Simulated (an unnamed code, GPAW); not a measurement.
# Te/Mo(110): simulated STM images

Aim: Tersoff-Hamann images of Te/Mo(110) at several biases.

Method: unnamed-code plane waves; slab in vacuum with a dipole correction, relaxation; PAW set soft_1, in the first sound run; inputs show where later runs differ, in GPAW 26.7.0 and the unnamed code.

## (1) Starting point

The cell holds 18 atoms: 16 Mo and 2 Te. Cell: a = 5.456 Å, b = 5.456 Å, c = 25.348 Å, α = 90.0°, β = 90.0°, γ = 70.5°. Vacuum lies along c.

## (2) Relaxation

Forces are removed first; all later runs use this geometry. The lowest 8 atoms are held at bulk positions and keep their forces.

input.yaml

```yaml
crystal:
  lattice:
    - [4.4547727215, -3.15, 0.0]
    - [4.4547727215, 3.15, 0.0]
    - [0.0, 0.0, 25.3479186363]
  atoms:
    - { symbol: Mo, position: [0.0, 0.0, 0.315607767] }
    - { symbol: Mo, position: [0.25, 0.25, 0.4034803215] }
    - { symbol: Mo, position: [0.0, 0.0, 0.491352876] }
    - { symbol: Mo, position: [0.25, 0.25, 0.5792254304] }
    - { symbol: Mo, position: [0.0, 0.5, 0.315607767] }
    - { symbol: Mo, position: [0.25, 0.75, 0.4034803215] }
    - { symbol: Mo, position: [0.0, 0.5, 0.491352876] }
    - { symbol: Mo, position: [0.25, 0.75, 0.5792254304] }
    - { symbol: Mo, position: [0.5, 0.0, 0.315607767] }
    - { symbol: Mo, position: [0.75, 0.25, 0.4034803215] }
    - { symbol: Mo, position: [0.5, 0.0, 0.491352876] }
    - { symbol: Mo, position: [0.75, 0.25, 0.5792254304] }
    - { symbol: Mo, position: [0.5, 0.5, 0.315607767] }
    - { symbol: Mo, position: [0.75, 0.75, 0.4034803215] }
    - { symbol: Mo, position: [0.5, 0.5, 0.491352876] }
    - { symbol: Mo, position: [0.75, 0.75, 0.5792254304] }
    - { symbol: Te, position: [0.42, 0.42, 0.684392233] }
    - { symbol: Te, position: [0.92, 0.92, 0.684392233] }
kpoints:
  mp_grid: { grid: [6, 6, 1] }
hamiltonian:
  xc: pbe
  pseudopotentials: { kind: paw, paw: { folder: soft_1 } }
scf:
  occupations: { method: fermi_dirac, width: 0.1 }
efield:
  axis: 3
  dipole_correction: true
  ramp_width: 0.05
relax:
  f_tol: 0.02
  max_steps: 60
  constraints: [{ sites: [0, 1, 4, 5, 8, 9, 12, 13] }]
output:
  write_potential: true
  write_density: true
  volumetric_format: npy
```

The run is started by

```
$ dft run input.yaml --threads 4 --pin off --max-ram 8192MiB --backend cpu --events-out ev --progress --plain --runs-dir out
```

Numbers of over 12 decimals in the logs are rounded to 6 here.

Log:

```text
Engine: dft, aarch64-unknown-linux-gnu
Pseudopotentials: kind: paw
Pseudopotential: Mo, paw, valence charge 14, recommended cutoff 420 eV (normal), soft_1/Mo.paw
Pseudopotential: Te, paw, valence charge 16, recommended cutoff 420 eV (normal), soft_1/Te.paw
Functional definition: PBE
  parameter kappa = 0.804
  parameter beta = 0.066725
  exchange = pbe_x(kappa = kappa, mu = beta*pi^2/3)
  correlation = pbe_c(beta = beta)
Crystal: 18 atoms, lattice volume = 711.391 Å³
Basis set: ecut = 420 eV, 13901 PW (Γ), exchange–correlation on 80×80×360 points (8 copies of the dense FFT grid, shifted against one another)
Bands: 154, of which v1, the nominal top of the filled ones, is band 128 counted from 1 (127 counted from 0)
Symmetry: 4 space group operations
Space group: Pm (ITA 6), of the structure as read, at distance tolerance 8.9e-5 Å
k-points: 13 of 36 (time reversal used)
Non-local potential: Mo, projectors of the file, l = 0: 3, l = 1: 2, l = 2: 2, l = 3: 1
Non-local potential: Te, projectors of the file, l = 0: 2, l = 1: 2, l = 2: 2, l = 3: 1
PAW form: soft (Blöchl's): semilocal exchange-correlation on the pseudo side does not see the compensation charge
PAW one-centre angular grid: Mo, 590 points (default); XC on 64 Gauss nodes
PAW one-centre angular grid: Te, 590 points (default); XC on 64 Gauss nodes
Initial density: superposition of atomic densities (neutral atoms: chi_scale 0, normalization atom)
Initial wavefunctions: pseudopotential atomic-orbital guess
Functional: x = pbe(κ = 0.804, μ = 0.219515), c = pbe(β = 0.066725)
SCF iter   1: F=—  HF=-93262.711424 eV  |F-HF|=—  |Δ(HF+E_count)|=         —  Δρ=6.14e-2  dr2=8.77e1  ethr=3.10e-3  p=-0.000 e·Å  D=-1.04e-10 V/Å  ΔV_dip=0.00 eV  dr2_dipole=2.08e0  V_vac-E_F(+/−)=6.03/6.03 eV  ⟨swp⟩=8.9  Hψ=9356  notcnv=0
efield: sawtooth ramp at fractional position 0.9750 (placed from the atoms, in the widest stretch of the axis that holds none; the zero of the levels goes with the place), width 0.0500; the density the first Hamiltonian is built on has a dipole p = -0.000 e·Å; the dipole correction subtracts the counter field D = -1.04e-10 V/Å, which shifts the + side's vacuum level by +0.00 eV against the − side's; the planar-averaged density in the ramp window peaks in size at 1.0e-6 e/Å³
preconditioner: auto → LDOS  [metal: Δε(μ)=0.010 eV  Ē_g=4.601 eV  σ=0.100 eV  W_gap=0.02  n_scr=126 (ndim 8)  ℏωp=14.5 eV  f_vac=0.493  D(μ)=13.93/eV (n_scr^D=80)  β→1.0]
SCF iter   2: F=—  HF=-93254.891214 eV  |F-HF|=—  |Δ(HF+E_count)|=    7.82e0  Δρ=4.08e-2  dr2=2.62e1  ethr=3.10e-3  p=0.106 e·Å  D=2.69e-2 V/Å  ΔV_dip=-0.68 eV  dr2_dipole=4.67e-1  V_vac-E_F(+/−)=3.99/4.68 eV  ⟨swp⟩=4.0  Hψ=5419  notcnv=0
SCF iter   3: F=—  HF=-93250.378504 eV  |F-HF|=—  |Δ(HF+E_count)|=    4.51e0  Δρ=8.20e-3  dr2=1.18e0  ethr=3.10e-3  p=0.072 e·Å  D=1.83e-2 V/Å  ΔV_dip=-0.46 eV  dr2_dipole=1.12e-2  V_vac-E_F(+/−)=4.53/4.99 eV  ⟨swp⟩=3.2  Hψ=4547  notcnv=0
SCF iter   4: F=—  HF=-93250.135834 eV  |F-HF|=—  |Δ(HF+E_count)|=   2.43e-1  Δρ=2.50e-3  dr2=1.04e-1  ethr=4.61e-4  p=0.055 e·Å  D=1.41e-2 V/Å  ΔV_dip=-0.36 eV  dr2_dipole=5.24e-3  V_vac-E_F(+/−)=4.44/4.79 eV  ⟨swp⟩=3.1  Hψ=3978  notcnv=0
SCF iter   5: F=—  HF=-93250.122076 eV  |F-HF|=—  |Δ(HF+E_count)|=   1.38e-2  Δρ=8.18e-4  dr2=8.27e-3  ethr=4.06e-5  p=0.054 e·Å  D=1.37e-2 V/Å  ΔV_dip=-0.35 eV  dr2_dipole=1.17e-5  V_vac-E_F(+/−)=4.39/4.74 eV  ⟨swp⟩=2.7  Hψ=3185  notcnv=0
SCF iter   6: F=—  HF=-93250.123880 eV  |F-HF|=—  |Δ(HF+E_count)|=   1.80e-3  Δρ=2.92e-4  dr2=9.62e-4  ethr=3.23e-6  p=0.047 e·Å  D=1.19e-2 V/Å  ΔV_dip=-0.30 eV  dr2_dipole=1.15e-4  V_vac-E_F(+/−)=4.38/4.68 eV  ⟨swp⟩=2.2  Hψ=2836  notcnv=0
SCF iter   7: F=—  HF=-93250.124163 eV  |F-HF|=—  |Δ(HF+E_count)|=   2.83e-4  Δρ=8.79e-5  dr2=1.40e-4  ethr=3.76e-7  p=0.042 e·Å  D=1.07e-2 V/Å  ΔV_dip=-0.27 eV  dr2_dipole=5.30e-5  V_vac-E_F(+/−)=4.38/4.65 eV  ⟨swp⟩=2.0  Hψ=2820  notcnv=0
SCF iter   8: F=—  HF=-93250.124204 eV  |F-HF|=—  |Δ(HF+E_count)|=   4.11e-5  Δρ=6.56e-5  dr2=7.43e-5  ethr=5.46e-8  p=0.039 e·Å  D=1.00e-2 V/Å  ΔV_dip=-0.25 eV  dr2_dipole=2.82e-8  V_vac-E_F(+/−)=4.38/4.63 eV  ⟨swp⟩=2.9  Hψ=3270  notcnv=0
SCF iter   9: F=-93250.124196 eV  HF=-93250.124197 eV  |F-HF|=1.00e-6  |Δ(HF+E_count)|=   7.08e-6  Δρ=1.39e-5  dr2=3.01e-6  ethr=3.91e-9  p=0.039 e·Å  D=9.81e-3 V/Å  ΔV_dip=-0.25 eV  dr2_dipole=7.38e-8  V_vac-E_F(+/−)=4.38/4.63 eV  ⟨swp⟩=11.2  Hψ=19068  notcnv=0
SCF 1 converged in 9 iterations: F = -93250.124196 eV  dr2 = 3.01e-6
  greatest PAW one-centre occupation: 0.999 electrons in one spin orbital (limit 2), on the Mo atom at site 9 (counted from 0), in its partial waves of l = 0
relax step   1: F+E_penalty+E_count = -93250.12419637 eV  Δ(F+E_penalty+E_count) = +0.000e0 eV  max|allowed force component| = 1.760e0 eV/Å  Δτ_max = 0.0000 Å  (9 SCF iters, dr2 threshold 1.00e-5 eV, accepted)
Initial density: handed on by an earlier stage of this run
Initial wavefunctions: those handed on with the density
iter 1 solved again at ethr=2.95e-4 eV; its pass at ethr=3.10e-3 eV (dr2=7.55e-1 eV) is discarded
SCF iter   1: F=—  HF=-93250.899577 eV  |F-HF|=—  |Δ(HF+E_count)|=         —  Δρ=5.79e-3  dr2=8.46e-1  ethr=2.95e-4  p=0.039 e·Å  D=9.81e-3 V/Å  ΔV_dip=-0.25 eV  dr2_dipole=1.12e-2  V_vac-E_F(+/−)=4.38/4.63 eV  ⟨swp⟩=1.8  Hψ=7354  notcnv=0
efield: sawtooth ramp at fractional position 0.9750 (handed on by an earlier solve), width 0.0500; the density the first Hamiltonian is built on has a dipole p = 0.039 e·Å; the dipole correction subtracts the counter field D = 9.81e-3 V/Å, which shifts the + side's vacuum level by -0.25 eV against the − side's; the planar-averaged density in the ramp window peaks in size at 1.9e-6 e/Å³
eigensolver tolerance schedule calibrated: the retry pair's looser diagonalisation under-reported the residual by θ = 0.11 (0.11/decade); ethr = c·dr2/N_el runs at the constant in force after the calibration composes with the one it found (an armed cap, an earlier calibration), c = 8.9e-2
preconditioner: auto → LDOS  [metal: Δε(μ)=0.008 eV  Ē_g=4.240 eV  σ=0.100 eV  W_gap=0.02  n_scr=126 (ndim 8)  ℏωp=14.5 eV  f_vac=0.504  D(μ)=14.99/eV (n_scr^D=88)  β→1.0]
SCF iter   2: F=—  HF=-93250.849935 eV  |F-HF|=—  |Δ(HF+E_count)|=   4.96e-2  Δρ=2.30e-3  dr2=9.26e-2  ethr=2.95e-4  p=0.070 e·Å  D=1.79e-2 V/Å  ΔV_dip=-0.45 eV  dr2_dipole=1.69e-4  V_vac-E_F(+/−)=4.17/4.62 eV  ⟨swp⟩=2.2  Hψ=3006  notcnv=0
[...]
relax step   6: F+E_penalty+E_count = -93251.54111352 eV  Δ(F+E_penalty+E_count) = -5.164e-2 eV  max|allowed force component| = 4.493e-2 eV/Å  Δτ_max = 0.2000 Å  (6 SCF iters, dr2 threshold 8.37e-6 eV, accepted)
[...]
relax step   7: F+E_penalty+E_count = -93251.54423411 eV  Δ(F+E_penalty+E_count) = -3.121e-3 eV  max|allowed force component| = 2.175e-2 eV/Å  Δτ_max = 0.0792 Å  (7 SCF iters, accepted)
SCF iter   1: F=—  HF=-93251.544537 eV  |F-HF|=—  |Δ(HF+E_count)|=         —  Δρ=5.56e-4  dr2=1.26e-3  ethr=2.43e-6  p=0.114 e·Å  D=2.91e-2 V/Å  ΔV_dip=-0.74 eV  dr2_dipole=9.20e-7  V_vac-E_F(+/−)=3.89/4.63 eV  ⟨swp⟩=3.2  Hψ=4499  notcnv=0
efield: sawtooth ramp at fractional position 0.9750 (handed on by an earlier solve), width 0.0500; the density the first Hamiltonian is built on has a dipole p = 0.114 e·Å; the dipole correction subtracts the counter field D = 2.91e-2 V/Å, which shifts the + side's vacuum level by -0.74 eV against the − side's; the planar-averaged density in the ramp window peaks in size at 1.4e-6 e/Å³
preconditioner: auto → LDOS  [metal: Δε(μ)=0.052 eV  Ē_g=4.377 eV  σ=0.100 eV  W_gap=0.13  n_scr=126 (ndim 8)  ℏωp=14.5 eV  f_vac=0.517  D(μ)=13.17/eV (n_scr^D=76)  β→1.0]
SCF iter   2: F=—  HF=-93251.544375 eV  |F-HF|=—  |Δ(HF+E_count)|=   1.61e-4  Δρ=2.05e-4  dr2=2.67e-4  ethr=4.93e-7  p=0.114 e·Å  D=2.91e-2 V/Å  ΔV_dip=-0.74 eV  dr2_dipole=1.33e-6  V_vac-E_F(+/−)=3.89/4.63 eV  ⟨swp⟩=2.5  Hψ=3731  notcnv=0
SCF iter   3: F=—  HF=-93251.544271 eV  |F-HF|=—  |Δ(HF+E_count)|=   1.04e-4  Δρ=5.10e-5  dr2=1.77e-5  ethr=1.04e-7  p=0.114 e·Å  D=2.91e-2 V/Å  ΔV_dip=-0.74 eV  dr2_dipole=2.36e-7  V_vac-E_F(+/−)=3.89/4.63 eV  ⟨swp⟩=3.0  Hψ=3980  notcnv=0
SCF iter   4: F=—  HF=-93251.544486 eV  |F-HF|=—  |Δ(HF+E_count)|=   2.15e-4  Δρ=9.03e-6  dr2=6.89e-7  ethr=6.91e-9  p=0.114 e·Å  D=2.91e-2 V/Å  ΔV_dip=-0.74 eV  dr2_dipole=8.58e-10  V_vac-E_F(+/−)=3.89/4.63 eV  ⟨swp⟩=3.0  Hψ=3905  notcnv=0
SCF iter   5: F=—  HF=-93251.544486 eV  |F-HF|=—  |Δ(HF+E_count)|=   2.17e-8  Δρ=2.91e-6  dr2=1.17e-7  ethr=3.91e-11  p=0.114 e·Å  D=2.91e-2 V/Å  ΔV_dip=-0.74 eV  dr2_dipole=3.86e-9  V_vac-E_F(+/−)=3.89/4.63 eV  ⟨swp⟩=11.8  Hψ=16926  notcnv=0
SCF iter   6: F=-93251.544486 eV  HF=-93251.544486 eV  |F-HF|=1.08e-8  |Δ(HF+E_count)|=   5.67e-8  Δρ=9.27e-7  dr2=8.30e-9  ethr=3.91e-11  p=0.114 e·Å  D=2.91e-2 V/Å  ΔV_dip=-0.74 eV  dr2_dipole=2.26e-10  V_vac-E_F(+/−)=3.89/4.63 eV  ⟨swp⟩=10.0  Hψ=14003  notcnv=0
SCF 8 converged in 6 iterations: F = -93251.544486 eV  dr2 = 8.30e-9
relax step   8: F+E_penalty+E_count = -93251.54448639 eV  Δ(F+E_penalty+E_count) = -2.523e-4 eV  max|allowed force component| = 5.960e-3 eV/Å  Δτ_max = 0.0103 Å  (6 SCF iters, accepted)
NSCF: frozen V_eff on 13 k-points
the band table was solved once a step of the walk had ended and its energy, with any forces and stress, was formed, with the checks that follow a solve (7727 applications of the Hamiltonian). They found nothing against the state; the energy, forces and stress were not computed again (output.eigenvalues in the input reference)
WARN: The output density's exchange-correlation potential varies sharply where the density is thin. Do not read a vacuum level from v_tot or v_xc, or from such a field of the output density. On a cell that repeats whose density bears no net charge and no dipole along the vacuum's axis use v_es (v_loc + v_h of the components); under efield.dipole_correction with no amplitude use v_es + v_field, which holds any externa [...]
SCF converged after 6 iterations
Free energy (F): -93251.544486 eV
Harris-Foulkes:  -93251.544486 eV  (|F-HF|=1.08e-8)
Internal energy: -93251.104716 eV  (E = F + TS)
E sigma→0 (E₀):  -93251.324601 eV
Entropy (-TS):   -0.439771 eV (-24.432 meV/atom)
Fermi energy:    5.984092 eV
Dipole field:    D = 0.029087 V/Å  (p = 0.114354 e·Å, saw-weighted, corrected)
Work function:   Φ+ = 3.8917 eV   Φ− = 4.6290 eV
Levels:          The Fermi level and band energies are counted from a zero that moves with the ramp; work functions are not
--- Per-component energies (eV) ---
  E_band       = -4882.507083
  E_kinetic    = 7086.165140
  E_local      = -329999.756575  (includes V_loc(G=0)·N_el)
  E_nonlocal   = 2509.854210
  E_hartree    = 161287.251995
  E_xc         = -3055.729085
  E_vxc        = -3707.114174  (∫ρ·V_xc dr)
  E_paw        = -60733.600512  (= ΣΔE_a)
  E_vpaw       = -3350.976036  (= ΣTr[D̂ρ^β])
  E_aug_tail   = 0.000961  (compensation charges beyond the density's cutoff)
  E_efield     = 0.001663  (sawtooth field / dipole correction)
  E_vefield    = 4.809715  (∫n·V_field dr)
  E_ewald      = 129654.707487
  E_smearing   = -0.439771  (= −TS)
  E_closure    = -0.000000  (closes the sum)
  Σ components = -93251.544486   (vs F -93251.544486, Δ=0.00e0)
--- Forces (eV/Å), atoms counted from 1 ---
  atom   1  Mo    -0.00005585    -0.00000000     0.40139646
  atom   2  Mo    -0.00026828     0.00000000    -0.76348414
  atom   3  Mo     0.00198950    -0.00000000     0.00137043
  atom   4  Mo     0.00094479     0.00000000    -0.00167923
  atom   5  Mo    -0.00007636    -0.00000000     0.66127784
  atom   6  Mo     0.00073683     0.00000000    -0.29949224
  atom   7  Mo    -0.00596032     0.00000000    -0.00010820
  atom   8  Mo     0.00313062    -0.00000000     0.00130606
  atom   9  Mo    -0.00007636    -0.00000000     0.66127784
  atom  10  Mo     0.00073683     0.00000000    -0.29949224
  atom  11  Mo    -0.00596032     0.00000000    -0.00010820
  atom  12  Mo     0.00313062    -0.00000000     0.00130606
  atom  13  Mo    -0.00005585    -0.00000000     0.40139646
  atom  14  Mo    -0.00026828     0.00000000    -0.76348414
  atom  15  Mo     0.00198950    -0.00000000     0.00137043
  atom  16  Mo     0.00094479     0.00000000    -0.00167923
  atom  17  Te    -0.00043329     0.00000000    -0.00058080
  atom  18  Te    -0.00043329     0.00000000    -0.00058080
  max |Σ_I F_I| component: 1.53e-5 eV/Å
--- Band table (eV; the first three rows and the last of 13) ---
  k-point 0: bands = [... 124 lower, 6.4555, 6.5776, 6.6088, 6.9404, 6.9830, 6.9962, 7.0759, 7.1198, ... 22 higher]
  k-point 1: bands = [... 124 lower, 6.1775, 6.4087, 6.5178, 6.6194, 6.6970, 6.7393, 6.8914, 6.9366, ... 22 higher]
  k-point 2: bands = [... 124 lower, 5.4781, 5.6546, 5.7223, 6.0582, 6.3324, 6.3693, 6.5264, 6.5803, ... 22 higher]
  k-point 12: bands = [... 124 lower, 5.2038, 5.2200, 5.2714, 5.2987, 5.3465, 5.5679, 5.6598, 5.7650, ... 22 higher]
--- Relaxed structure (8 steps of the walk, 8 accepted, 0 SCFs on fresh bases) ---
  F+E_penalty+E_count = -93251.54448639 eV   max|allowed force component| = 5.960e-3 eV/Å
  atoms:
    - { symbol: Mo, position: [0.0, 0.0, 0.315607767] }
    - { symbol: Mo, position: [0.25, 0.25, 0.4034803215] }
    - { symbol: Mo, position: [-9.167653417352246e-6, -9.167653417351012e-6, 0.489974] }
    - { symbol: Mo, position: [0.249959, 0.249959, 0.582117] }
    - { symbol: Mo, position: [2.7755575615628914e-17, 0.5, 0.315607767] }
    - { symbol: Mo, position: [0.250000, 0.75, 0.4034803215] }
    - { symbol: Mo, position: [2.8590494681596246e-5, 0.500029, 0.493669] }
    - { symbol: Mo, position: [0.249944, 0.749944, 0.576170] }
    - { symbol: Mo, position: [0.5, 2.7755575615628914e-17, 0.315607767] }
    - { symbol: Mo, position: [0.75, 0.250000, 0.4034803215] }
    - { symbol: Mo, position: [0.500029, 2.8590494681596246e-5, 0.493669] }
    - { symbol: Mo, position: [0.749944, 0.249944, 0.576170] }
    - { symbol: Mo, position: [0.5, 0.5, 0.315607767] }
    - { symbol: Mo, position: [0.750000, 0.750000, 0.4034803215] }
    - { symbol: Mo, position: [0.499991, 0.499991, 0.489974] }
    - { symbol: Mo, position: [0.749959, 0.749959, 0.582117] }
    - { symbol: Te, position: [0.500035, 0.500035, 0.663693] }
    - { symbol: Te, position: [1.000035, 1.000035, 0.663693] }
```

Elapsed: 5.9 min, on 4 threads of Arm Neoverse V1, shared host; peak memory 2.6 GiB.

The steps of the relaxation:

```
step  energy less that of the first step (eV)  largest force component (eV/Å)
   1                                   0.0000                          1.7601
   2                                  -0.7143                          1.2110
   3                                  -1.0618                          0.3859
   4                                  -1.2537                          0.3406
   5                                  -1.3653                          0.1765
   6                                  -1.4169                          0.0449
   7                                  -1.4200                          0.0218
   8                                  -1.4203                          0.0060
```

Forces are held to the 4 operations that the run works with; a distortion that breaks them can't arise in this run.

The atoms that moved most (Å):

```
atom      dx     dy      dz  length
Te17   0.713  0.000  -0.525   0.885
Te18   0.713  0.000  -0.525   0.885
 Mo8  -0.001  0.000  -0.077   0.077
Mo12  -0.001  0.000  -0.077   0.077
Mo16   0.000  0.000   0.073   0.073
 Mo4   0.000  0.000   0.073   0.073
 Mo7   0.000  0.000   0.059   0.059
Mo11   0.000  0.000   0.059   0.059
```

Final coordinates:

```
Mo Te
1.0
     4.45477   -3.15000    0.00000
     4.45477    3.15000    0.00000
     0.00000    0.00000   25.34792
Mo Te
16 2
Direct
  0.00000 0.00000 0.31561
  0.25000 0.25000 0.40348
  0.99999 0.99999 0.48997
  0.24996 0.24996 0.58212
  0.00000 0.50000 0.31561
  0.25000 0.75000 0.40348
  0.00003 0.50003 0.49367
  0.24994 0.74994 0.57617
  0.50000 0.00000 0.31561
  0.75000 0.25000 0.40348
  0.50003 0.00003 0.49367
  0.74994 0.24994 0.57617
  0.50000 0.50000 0.31561
  0.75000 0.75000 0.40348
  0.49999 0.49999 0.48997
  0.74996 0.74996 0.58212
  0.50003 0.50003 0.66369
  0.00003 0.00003 0.66369
```

This step gave:

| Property | Result |
| --- | --- |
| free energy | -93251.5445 eV |
| smearing term TS | 0.4398 eV |
| symmetry operations | 4 |
| upper work function | 3.892 eV |
| lower work function | 4.629 eV |
| dipole along the normal | 0.1144 e·Å |
| dipole field | 0.02909 V/Å |
| vacuum level above | 9.876 eV |
| vacuum level below | 10.61 eV |

The electrostatic potential energy of an electron (with the applied field's), less the Fermi level, planar mean oscillates, so the rows of the table below give means over windows of 2.25 Å about each position, cut where the curve ends. Its maxima inside the range that stand out by 2 % of the span (Å: eV): 9.2: -2.21, 11.4: -2.36, 13.5: -2.56, 15.8: -2.45. Its minima: 8.0: -22.6, 10.3: -23.0, 12.5: -22.7, 14.6: -22.6, 16.3: -5.27.

Table of electrostatic potential energy of an electron (with the applied field's), less the Fermi level, planar mean by z; means over each step:

```csv
z (Å),"electrostatic potential energy of an electron (with the applied field's), less the Fermi level, planar mean (eV)"
1.12,4.58
3.38,4.63
5.62,4.01
7.88,-11.9
10.12,-12.5
12.38,-12.5
14.62,-12.6
16.88,-3.43
19.12,3.60
21.38,3.89
23.62,3.89
```

The valence density, planar mean oscillates, so the rows of the table below give means over windows of 2.18 Å about each position, cut where the curve ends. Its maxima inside the range that stand out by 2 % of the span (Å: e/Å³): 8.0: 1.63, 10.3: 1.61, 12.5: 1.60, 14.6: 1.61, 16.8: 1.07. Its minima: 9.2: 0.325, 11.4: 0.322, 13.5: 0.336, 15.9: 0.259.

The valence density, planar mean by z; means over each step:

```
z (Å)  valence density, planar mean (e/Å³)
 3.27                               6.8e-5
 5.45                               0.0120
 7.63                                0.832
 9.81                                0.901
11.99                                0.897
14.17                                0.903
16.35                                0.584
18.53                               0.0550
20.71                               1.4e-4
```

The relaxation lowered the energy of the cell by 1.42 eV.

(Continued in part 2 of 3.)

[Logs are printed without paths, hosts, clocks, repeated set-up lines and the standing remarks that a program may print on its own settings, such as how far it seeks lower states.]

[Hosts, paths, dates, database ids (printed as entryN), source tags and the programs' standing remarks are cut or masked in the printed files.]
